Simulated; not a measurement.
# Li3ClO (model cell, started as antiperovskite): phonon inputs changed

Which inputs matter for the phonons of Li3ClO (model cell, started as antiperovskite), and which break the run?

Program: an electronic-structure code. Level of theory: DFT PBEsol, scalar-relativistic, plane waves, PAW. Results are calculated unless marked as measured.

Report form: the programs' logs are mostly left out.

## Step 1: Set-up

It takes space group Pm-3m (No. 221, cubic). Conventional cell: a = 3.840 Å, b = 3.840 Å, c = 3.840 Å, α = 90.00°, β = 90.00°, γ = 90.00°. Cl has 12 Li at 2.72 Å nearest. Nearest to O lie 6 Li at 1.92 Å. Nearest to Li lie 2 O at 1.92 Å and 4 Cl at 2.72 Å and 8 Li at 2.72 Å. Farther neighbours and most contacts between anions are not listed.

## Step 2: Linear response at the zone centre

The cell comes from relaxations at this level that are not shown. The zone centre comes first: it holds the modes that light can see, as far as symmetry allows. The response to a homogeneous field gives the Born charges and the dielectric tensor.

File input.yaml:

```yaml
crystal:
  lattice:
    - [3.839609949, 0.0, 0.0]
    - [0.0, 3.839609949, 0.0]
    - [0.0, 0.0, 3.839609949]
  atoms:
    - { symbol: Cl, position: [0.0, 0.0, 0.0] }
    - { symbol: O, position: [0.5, 0.5, 0.5] }
    - { symbol: Li, position: [0.5, 0.5, 0.0] }
    - { symbol: Li, position: [0.5, 0.0, 0.5] }
    - { symbol: Li, position: [0.0, 0.5, 0.5] }
kpoints:
  mp_grid: { grid: [8, 8, 8] }
hamiltonian:
  xc: pbesol
scf:
  occupations: { method: fixed }
output:
  eigenvalues: true
phonons:
  method: dfpt
  dielectric: true
  rigid_motions: translations
```

The run is started by

```sh
$ dft run input.yaml --threads 8 --pin off --max-ram 14336MiB --backend cpu --events-out ev --progress --plain --runs-dir out
```

It took 12 s on 8 threads of Arm Neoverse V2, shared host; peak memory 0.89 GiB; 79 s of CPU time.

Numbers from this step:

```
gap on the k-mesh                                       : 4.748 eV
volume per atom                                         : 11.32 Å³
sum-rule residual before enforcement                    : 3.36e-4 eV/Å²
miss of the charge sum rule                             : 8.28e-6 e
point group                                             : m-3m
highest optical mode at the zone centre (no LO-TO term) : 557.6 cm⁻¹
lowest optical zone-centre mode                         : 151.1 cm⁻¹
mean high-frequency dielectric constant                 : 3.235
largest Born charge (third of the trace)                : -2.022 e
mean static dielectric constant                         : 15.30
top of the zone-centre spectrum with the field          : 650.2 cm⁻¹
```

Without the LO-TO term. Patterns of degenerate modes are one choice out of their space. Modes at Γ, with each element's share of the kinetic energy:

```
mode  frequency (cm⁻¹)  symmetry  Cl %  O %  Li %
   1               0.0  acoustic    49   22    29
   2               0.0  acoustic    49   22    29
   3               0.0  acoustic    49   22    29
   4             151.1       T1u    48    8    45
   5             151.1       T1u    48    8    45
   6             151.1       T1u    48    8    45
   7             223.8       T2u     0    0   100
   8             223.8       T2u     0    0   100
   9             223.8       T2u     0    0   100
  10             372.1       T1u     3   50    46
  11             372.1       T1u     3   50    46
  12             372.1       T1u     3   50    46
  13             557.6       T1u     0   20    80
  14             557.6       T1u     0   20    80
  15             557.6       T1u     0   20    80
```

Displacements in mode 6 (151.1 cm⁻¹), the largest set to 1:
```
Cl1  0.00  0.71  0.63
O2   0.00 -0.42 -0.38
Li3  0.00 -1.00 -0.58
Li4  0.00 -0.64 -0.90
Li5  0.00 -1.00 -0.90
```

Displacements in mode 13 (557.6 cm⁻¹), the largest set to 1:
```
Cl1  0.00  0.01  0.01
O2   0.00 -0.17 -0.34
Li3  0.00 -0.07  1.00
Li4  0.00  0.50 -0.14
Li5  0.00 -0.07 -0.14
```

Before it was imposed, the acoustic sum rule was missed by 3.4e-4 eV/Å² and the charge sum rule by 8.3e-6 e. Small misses are needed for a sound result but don't prove that mesh and cutoff are converged. The lowest optical mode is real, 151 cm⁻¹.

## Step 3: The dispersion

Stability and thermal properties need the whole zone. Linear response on a 4×4×4 q mesh gives force constants as far as a supercell of that size would, and the tensors from the zone-centre run are typed in so that the long-range dipole term is interpolated apart.

input.yaml, the sections that differ from step 2:

```yaml
phonons:
  method: dfpt
  qmesh: [4, 4, 4]
  temperatures: { t_max: 1000, t_step: 50 }
  qpath:
    path:
      - [[0.0, 0.0, 0.0], [0.0, 0.5, 0.0], [0.5, 0.5, 0.0], [0.0, 0.0, 0.0], [0.5, 0.5, 0.5], [0.0, 0.5, 0.0]]
      - [[0.5, 0.5, 0.5], [0.5, 0.5, 0.0]]
    npoints: 10
  non_analytic_term:
    high_frequency_dielectric_tensor: [[3.2352, 0.0, 0.0], [0.0, 3.2352, 0.0], [0.0, 0.0, 3.2352]]
    born_effective_charges:
      - { species: Cl, tensor: [[-1.2663, 0.0, 0.0], [0.0, -1.2663, 0.0], [0.0, 0.0, -1.2663]] }
      - { species: O, tensor: [[-2.0221, 0.0, 0.0], [0.0, -2.0221, 0.0], [0.0, 0.0, -2.0221]] }
      - { species: Li, tensor: [[1.147, 0.0, 0.0], [0.0, 1.147, 0.0], [0.0, 0.0, 0.9944]] }
      - { species: Li, tensor: [[1.147, 0.0, 0.0], [0.0, 0.9944, 0.0], [0.0, 0.0, 1.147]] }
      - { species: Li, tensor: [[0.9944, 0.0, 0.0], [0.0, 1.147, 0.0], [0.0, 0.0, 1.147]] }
    source: "zone-centre run at this cell"
# crystal, kpoints, hamiltonian, scf, output: as in step 2
```

It took 2.1 min on 8 threads; peak memory 1.3 GiB; 16 min of CPU time.

Numbers from this step:

```
sum-rule residual before enforcement                    : 2.89e-4 eV/Å²
lowest frequency on the path                            : 0 cm⁻¹
highest frequency on the path or at a solved wavevector : 656.7 cm⁻¹
mean frequency                                          : 309 cm⁻¹
Debye temperature (second moment)                       : 651 K
logarithmic mean frequency                              : 262.9 cm⁻¹
lowest mode on the q mesh (acoustic modes at Γ apart)   : 44.82 cm⁻¹
zero-point energy per atom                              : 57.47 meV
heat capacity at 300 K                                  : 20.31 J/(mol atoms K)
vibrational entropy at 300 K                            : 21.76 J/(mol atoms K)
```

Frequencies (cm⁻¹) solved at each irreducible wavevector; negative means imaginary. Frequencies by wavevector, by row:

```
q in reciprocal lattice units  star  mode 1  mode 2  mode 3  mode 4  mode 13  mode 14  mode 15
                        0 0 0     1       0       0       0   151.1    557.6    557.6    557.6
                     0 0 0.25     6    91.3    91.3     129     154      556      556    623.6
                     0 0 -0.5     3   127.2   127.2   157.7   157.7    554.4    554.4      564
                  0 0.25 0.25    12    97.5   115.2   148.7   159.1    514.2    554.4    623.1
                  0 0.25 -0.5    12   123.6   125.3   143.1   145.1      529    552.9    601.2
                  0 -0.5 -0.5     3    64.2   119.9   119.9   123.3    489.4    551.5      620
               0.25 0.25 0.25     8   116.5   116.5   141.3   157.1    513.6    513.6    635.1
               0.25 0.25 -0.5    12   122.2   132.4   137.1   137.9    484.3      513    635.6
               0.25 -0.5 -0.5     6    55.4   133.9   133.9   135.8    445.7    498.2    649.1
               -0.5 -0.5 -0.5     1    44.8    44.8    44.8   146.6    445.8    445.8    656.7
```

Symmetry leaves 10 wavevectors to solve. The lowest mode among them, the acoustic zeros apart, lies at q = (-0.5, -0.5, -0.5) and is real, 44.8 cm⁻¹.

## Step 4: Test: a key typed from memory

The change under test: a key typed from memory. Against the base run the input also has no typed dielectric and Born tensors, no q mesh and a cap on SCF iterations.

input.yaml, the sections that differ from step 3:

```yaml
scf:
  occupations: { method: fixed }
  max_iter: 50
phonons:
  method: dfpt
  eigenvector: [2, 2, 2]
# crystal, kpoints, hamiltonian, output: as in step 3
```

Run time: 0.02 s. Hardware: 8 threads; peak memory 0.022 GiB.

The input was rejected at the start.

The program's message: “Error: YAML parse error: error: line 23 column 3: unknown field `eigenvector`, expected one of method, supercell, amplitude, qpath, qmesh, interpolated_qmesh, qpoints, eigenvectors, temperatures, dr2_ …”

A key was misspelt on purpose.

## Step 5: Test: spin polarisation on

The change under test: spin polarisation on. A non-magnetic cell should fall back to the same result. Against the base run the input also has no typed dielectric and Born tensors, no q mesh and Gaussian smearing of 0.05 eV.

input.yaml: that of step 4 with these lines changed.

```diff
@@ -6,3 +6,3 @@
   atoms:
-    - { symbol: Cl, position: [0.0, 0.0, 0.0] }
+    - { symbol: Cl, position: [0.0, 0.0, 0.0], spin: 1.0 }
     - { symbol: O, position: [0.5, 0.5, 0.5] }
@@ -16,8 +16,9 @@
 scf:
-  occupations: { method: fixed }
-  max_iter: 50
+  occupations: { method: gaussian, width: 0.05 }
 output:
   eigenvalues: true
+  populations: true
+magnetization:
+  spin_polarized: true
 phonons:
   method: dfpt
-  eigenvector: [2, 2, 2]
```

It took 11 s on 8 threads; peak memory 0.86 GiB; 76 s of CPU time.

Numbers from this step:

```yaml
gap_by_spin: 4.748, 4.748 eV
sum_rule_residual_before_enforcement: 3.39e-4 eV/Å²
```

Without the LO-TO term. Patterns of degenerate modes are one choice out of their space. Modes at Γ, with each element's share of the kinetic energy:

```
mode  frequency (cm⁻¹)  symmetry  Cl %  O %  Li %
   1               0.0  acoustic    49   22    29
   2               0.0  acoustic    49   22    29
   3               0.0  acoustic    49   22    29
   4             151.1       T1u    47    8    45
   5             151.1       T1u    48    8    45
   6             151.1       T1u    48    8    45
   7             223.8       T2u     0    0   100
   8             223.8       T2u     0    0   100
   9             223.8       T2u     0    0   100
  10             372.1       T1u     3   50    46
  11             372.1       T1u     3   50    46
  12             372.1       T1u     3   50    46
  13             557.6       T1u     0   20    80
  14             557.6       T1u     0   20    80
  15             557.6       T1u     0   20    80
```

With spin polarisation on the modes at Γ move by less than 0.1 cm⁻¹.

## Step 6: Results

```yaml
highest_optical_mode_at_the_zone_centre_no_lo_to_term_base: 558 cm⁻¹
lowest_optical_zone_centre_mode_base: 151 cm⁻¹
highest_optical_mode_at_the_zone_centre_no_lo_to_term_spin_polarisation_on: 558 cm⁻¹
lowest_optical_zone_centre_mode_spin_polarisation_on: 151 cm⁻¹
```

What this shows: With a key typed from memory the run was refused at the start: a misspelt key. With spin polarisation on the modes at Γ move by less than 0.1 cm⁻¹. The starting cell was built on a prototype and not taken from a measurement, so the phase need not exist. These are harmonic frequencies at zero temperature: anharmonic shifts, linewidths and thermal expansion are left out.

[Logs are printed without paths, hosts, clocks, repeated set-up lines and the standing remarks that a program may print on its own settings, such as how far it seeks lower states.]

[Hosts, paths, dates, database ids (printed as entryN), source tags and the programs' standing remarks are cut or masked in the printed files.]
